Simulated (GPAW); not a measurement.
# Core-hole calculation of the Te K edge in zinc-blende (ZnTe)₁₋ₓ(CdTe)ₓ at x = 0.25, part 3 of 3

What does the Te K edge look like in zinc-blende (ZnTe)₁₋ₓ(CdTe)ₓ at x = 0.25?

GPAW 26.7.0; X-ray absorption from dipole matrix elements to empty bands, plane-wave PAW PBE.

So far. Step 5 (Spectrum with XCH, Te atom 2): Main maxima below 22 eV (height): 7.0 eV (1.12) and 20.0 eV (1.03). A K edge sees empty p states on the absorber. Step 5 (Spectrum with XCH, Te atom 2): The energy difference (zero at 31914 eV) isn't read as a photon energy: for so heavy an absorber the terms left out (the hole's spin, the functional's error) amount to tens of eV or more.

## 7. Spectrum with XCH, Zn atom 5

The holes are 8.8 Å apart. The excited electron is kept in the cell, where it fills the lowest empty states and screens the hole. After the field has converged, empty bands are computed with the density fixed and the dipole matrix elements are summed.

The absorber has 1 Te at 2.62 Å, 2 Te at 2.65 Å and 1 Te at 2.68 Å (tetrahedral).

Contents of xas.py:

```python
import numpy as np
from ase import Atoms
from ase.parallel import parprint, paropen
from gpaw import GPAW, PW, FermiDirac, Mixer, MixerDif, setup_paths
from gpaw.test import gen
setup_paths.insert(0, '.')
gen('Zn', name='fch1s', xcname='PBE', corehole=(1, 0, 1), write_xml=True)
from gpaw.mpi import world
world.barrier()

atoms = Atoms('CdTeZnTeZnTeCdTeZnTeZnTeZnTeZnTe',
    cell=[[0, 6.19825, 6.19825],
     [6.19825, 0, 6.19825],
     [6.19825, 6.19825, 0]],
    scaled_positions=[[0.9975608, 0.0022178, 0.0017834],
     [0.1297726, 0.1293843, 0.131034],
     [0.9986985, 0.000829, 0.5009481],
     [0.1352853, 0.1160652, 0.6151098],
     [0.0002596, 0.4989028, 0.0008381],
     [0.135824, 0.6153665, 0.1146671],
     [0.9990357, 0.502785, 0.5013684],
     [0.1298244, 0.6309327, 0.6308065],
     [0.500932, 0.9981168, 0.9991853],
     [0.6093507, 0.1302697, 0.1296758],
     [0.5013492, 0.000777, 0.4992256],
     [0.6252082, 0.1252576, 0.6247707],
     [0.502036, 0.5001381, 0.9992581],
     [0.6264558, 0.6237005, 0.1248185],
     [0.5006324, 0.499822, 0.4995941],
     [0.6105604, 0.6309002, 0.6292453]],
    pbc=True)
atoms.calc = calc = GPAW(legacy_gpaw=True, mode=PW(400, force_complex_dtype=True), xc='PBE', setups={4: 'fch1s'},
    kpts={'size': (3, 3, 3), 'gamma': True}, occupations=FermiDirac(0.04),
    charge=-1, mixer=Mixer(0.1, 5, 50), maxiter=150,
    convergence={'density': 0.0001, 'eigenstates': 1e-6}, txt='scf.txt')
energy = atoms.get_potential_energy() + calc.get_reference_energy()
ef = calc.get_fermi_level()
out = dict(energy=energy, fermi=ef, forces=atoms.get_forces().tolist())
parprint(f'all-electron energy {energy:.4f} eV, Fermi level {ef:.4f} eV')
ev = np.array([[calc.get_eigenvalues(k, s) for k in range(len(calc.get_ibz_k_points()))] for s in range(calc.get_number_of_spins())])
out['homo'], out['lumo'], out['counts'] = ev[ev < ef].max(), ev[ev > ef].min(), sorted(set((ev < ef).sum((0, 2)).tolist()))
out['filled'] = (ev[:, 0] < ef).sum(1).tolist()

from ase.units import Ha
from gpaw.xas import dipole_matrix_elements
nb = int(calc.get_number_of_electrons() / 2) + 242
top, nb = nb, nb + 8 + nb // 12
nscf = calc.fixed_density(kpts={'size': (3, 3, 3), 'gamma': True}, nbands=nb,
    convergence={'bands': top, 'eigenstates': 5e-3}, maxiter=60, txt='nscf.txt')
cell = atoms.cell.array
ops = [cell.T @ U.T @ np.linalg.inv(cell.T) for U in nscf.wfs.kd.symmetry.op_scc]
filled = [72]  # bands filled in the ground state, by spin
E = np.arange(-6, 30, 0.1)
fwhm = np.interp(E, [4, 25], [1.67, 3.5])
Y, X, zero, highest = 0, 0, 1e9, 1e9
for spin in range(nscf.get_number_of_spins()):
    wfs = nscf.wfs
    mine = wfs.bd.get_slice()  # this rank's bands
    A = dipole_matrix_elements(wfs.setups[4])
    eps = np.zeros((wfs.kd.nibzkpts, nb))
    d = np.zeros((3, A.shape[1], wfs.kd.nibzkpts, nb), complex)
    for kpt in wfs.kpt_u:
        if kpt.s == spin and 4 in kpt.P_ani:
            eps[kpt.k, mine] = kpt.eps_n * Ha
            d[:, :, kpt.k, mine] = (kpt.weight * wfs.nspins / 2) ** 0.5 * np.inner(A, kpt.P_ani[4])
    world.sum(eps)
    world.sum(d)
    T = np.einsum('amkn,bmkn->abkn', d, d.conj()).real
    T = sum(np.einsum('ai,ijkn,bj->abkn', R, T, R) for R in ops) / len(ops)
    empty = np.ones_like(eps, bool) & (np.arange(nb) >= filled[spin])
    zero, highest = min(zero, eps[empty].min()), min(highest, eps[:, top - 1].min())
    lines = [(eps, T, empty)] if spin == 0 else lines + [(eps, T, empty)]
for eps, T, empty in lines:
    f = np.einsum('aakn->akn', T).reshape(3, -1)
    x = eps.ravel() - zero
    w = np.interp(x, E, fwhm) / 2.35482
    g = np.exp(-0.5 * ((E[:, None] - x) / w) ** 2) / (w * (2 * np.pi) ** 0.5)
    Y = Y + (f * empty.ravel()) @ g.T
    X = X + (f * ~empty.ravel()) @ g.T
out.update(E=E.round(2).tolist(), xas=Y.tolist(), xes=X.tolist(), zero=zero, valid=highest - zero, nk=len(eps), nb=nb)
for i in range(0, len(E), 10):
    parprint(f'{E[i]:7.2f}', *(f'{v:10.3e}' for v in Y[:, i]))
import json
with paropen('out.json', 'w') as f:
    json.dump(out, f)
```

Command:

```bash
> OMP_NUM_THREADS=1 mpirun -n 4 gpaw python xas.py
```

Numbers of over 12 decimals in the logs are rounded to 6 here.

The program printed:

```text
Input parameters:
  charge: -1
  convergence: {density: 0.0001,
                eigenstates: 1e-06}
  kpts: {gamma: True,
         size: (3, 3, 3)}
  maxiter: 150
  mixer: {backend: pulay,
          beta: 0.1,
          method: separate,
          nmaxold: 5,
          weight: 50}
  mode: {ecut: 400.0,
         force_complex_dtype: True,
         name: pw}
  occupations: {fixmagmom: False,
[...]
*d    :    -0.022506
--------------------------------

Diagonalizing with gridspacing h=0.050

state   all-electron     PAW
-------------------------------
4s:      -0.591866    -0.592148
4p:      -0.335189    -0.335391
3d:      -1.022506    -1.022962
*f:                   -0.019081
-------------------------------
all-electron energy -2066188.7104 eV, Fermi level 5.7490 eV
[...]
28.00  1.781e-07  1.803e-07  1.807e-07
  29.00  1.685e-07  1.709e-07  1.712e-07
[key lines of the parts left out:]
Converged after 15 iterations.
Dipole moment: (-39.375521, -35.078852, -35.153701) |e|*Ang
Free energy:    -47.826470
Fermi level: 5.74900
```

The job ended after 6.7 min (4 MPI ranks of Arm Neoverse V2, shared host; peak memory 0.81 GiB; 27 min of CPU time).

The Zn K spectrum, Zn atom 5, excited-electron core hole (neutral cell) (energy from the bottom of the conduction band, which holds the excited electron; intensity scaled to a mean of 1 over the first 20 eV):

| E (eV) | isotropic | ε ∥ x | ε ∥ y |
| --- | --- | --- | --- |
| -2.0 | 0.00 | 0.00 | 0.00 |
| -1.4 | 0.00 | 0.00 | 0.00 |
| -0.8 | 0.01 | 0.01 | 0.00 |
| -0.2 | 0.03 | 0.04 | 0.03 |
| 0.4 | 0.11 | 0.13 | 0.10 |
| 1.0 | 0.27 | 0.31 | 0.24 |
| 1.6 | 0.53 | 0.60 | 0.49 |
| 2.2 | 0.92 | 1.01 | 0.87 |
| 2.8 | 1.40 | 1.51 | 1.36 |
| 3.4 | 1.79 | 1.84 | 1.77 |
| 4.0 | 1.94 | 1.90 | 1.97 |
| 4.6 | 1.79 | 1.71 | 1.83 |
| 5.2 | 1.49 | 1.42 | 1.52 |
| 5.8 | 1.28 | 1.24 | 1.30 |
| 6.4 | 1.15 | 1.12 | 1.16 |
| 7.0 | 1.00 | 0.98 | 1.01 |
| 7.6 | 0.90 | 0.89 | 0.91 |
| 8.2 | 0.93 | 0.93 | 0.93 |
| 8.8 | 1.04 | 1.03 | 1.05 |
| 9.4 | 1.18 | 1.15 | 1.19 |
| 10.0 | 1.29 | 1.27 | 1.30 |
| 10.6 | 1.33 | 1.33 | 1.33 |
| 11.2 | 1.24 | 1.26 | 1.23 |
| 11.8 | 1.04 | 1.06 | 1.02 |
| 12.4 | 0.85 | 0.86 | 0.84 |
| 13.0 | 0.79 | 0.79 | 0.79 |
| 13.6 | 0.84 | 0.83 | 0.84 |
| 14.2 | 0.88 | 0.87 | 0.88 |
| 14.8 | 0.82 | 0.83 | 0.82 |
| 15.4 | 0.71 | 0.73 | 0.71 |
| 16.0 | 0.64 | 0.65 | 0.63 |
| 16.6 | 0.65 | 0.64 | 0.65 |
| 17.2 | 0.72 | 0.71 | 0.73 |
| 17.8 | 0.81 | 0.79 | 0.82 |
| 18.4 | 0.88 | 0.86 | 0.89 |
| 19.0 | 0.90 | 0.89 | 0.91 |
| 19.6 | 0.90 | 0.90 | 0.89 |
| 20.2 | 0.89 | 0.90 | 0.88 |
| 20.8 | 0.90 | 0.91 | 0.89 |
| 21.4 | 0.93 | 0.94 | 0.92 |
| 22.0 | 0.95 | 0.98 | 0.94 |
| 22.6 | 0.95 | 0.98 | 0.94 |
| 23.2 | 0.92 | 0.95 | 0.90 |
| 23.8 | 0.85 | 0.88 | 0.84 |
| 24.4 | 0.80 | 0.82 | 0.80 |
| 25.0 | 0.79 | 0.80 | 0.79 |
| 25.6 | 0.84 | 0.84 | 0.83 |
| 26.2 | 0.92 | 0.92 | 0.92 |
| 26.8 | 1.03 | 1.02 | 1.03 |
| 27.4 | 1.11 | 1.10 | 1.11 |
| 28.0 | 1.14 | 1.13 | 1.14 |

Main maxima below 27 eV (height): 4.0 eV (1.94), 10.6 eV (1.33), 14.2 eV (0.88) and 22.2 eV (0.96). 

The total-energy difference is 9692.26 eV. One term is added: -30.96 eV, since the hole is spin-paired here and a spin-polarised one costs that much less in the free atom (computed apart). The photon energy is then 9661.30 eV. The tabulated edge of the element is 9659 eV. The functional leaves an error of a few eV in such absolute values.

## 8. Summary of results

```
absorber and edge             : Te K, atom 2 of the ground-state input (counted from 1)
surroundings                  : 2 Zn at 2.65 Å, 1 Zn at 2.66 Å and 1 Cd at 2.78 Å (distorted tetrahedral)
highest intensity below 22 eV : 7.0 eV above the zero, height 1.12
```

**Reading.** The Te K edge of atom 2, with 2 Zn at 2.65 Å, 1 Zn at 2.66 Å and 1 Cd at 2.78 Å (distorted tetrahedral), has its highest intensity of the first 22 eV at 7.0 eV above the zero, 1.1 times the mean level of the first 20 eV (Gaussian full width 9.89 eV). The script folds with a Gaussian, whereas the core hole's own line is a Lorentzian, so the onset is too steep and the first peak too high.

[Banner, clock and machine lines of the logs are left out without a mark of their own.]

[Logs are printed without paths, hosts, clocks, repeated set-up lines and the standing remarks that a program may print on its own settings, such as how far it seeks lower states.]

[Hosts, paths, dates, database ids (printed as entryN), source tags and the programs' standing remarks are cut or masked in the printed files.]

[Lists of maxima count a maximum above −3 eV only where it reaches 4 % of the highest in the window and stands out from its surroundings by 2 % of it (1.5 % where it reaches 55 %); shoulders and weaker maxima are passed over, and of the rest the first, up to two pre-edge ones and the few strongest are named.]
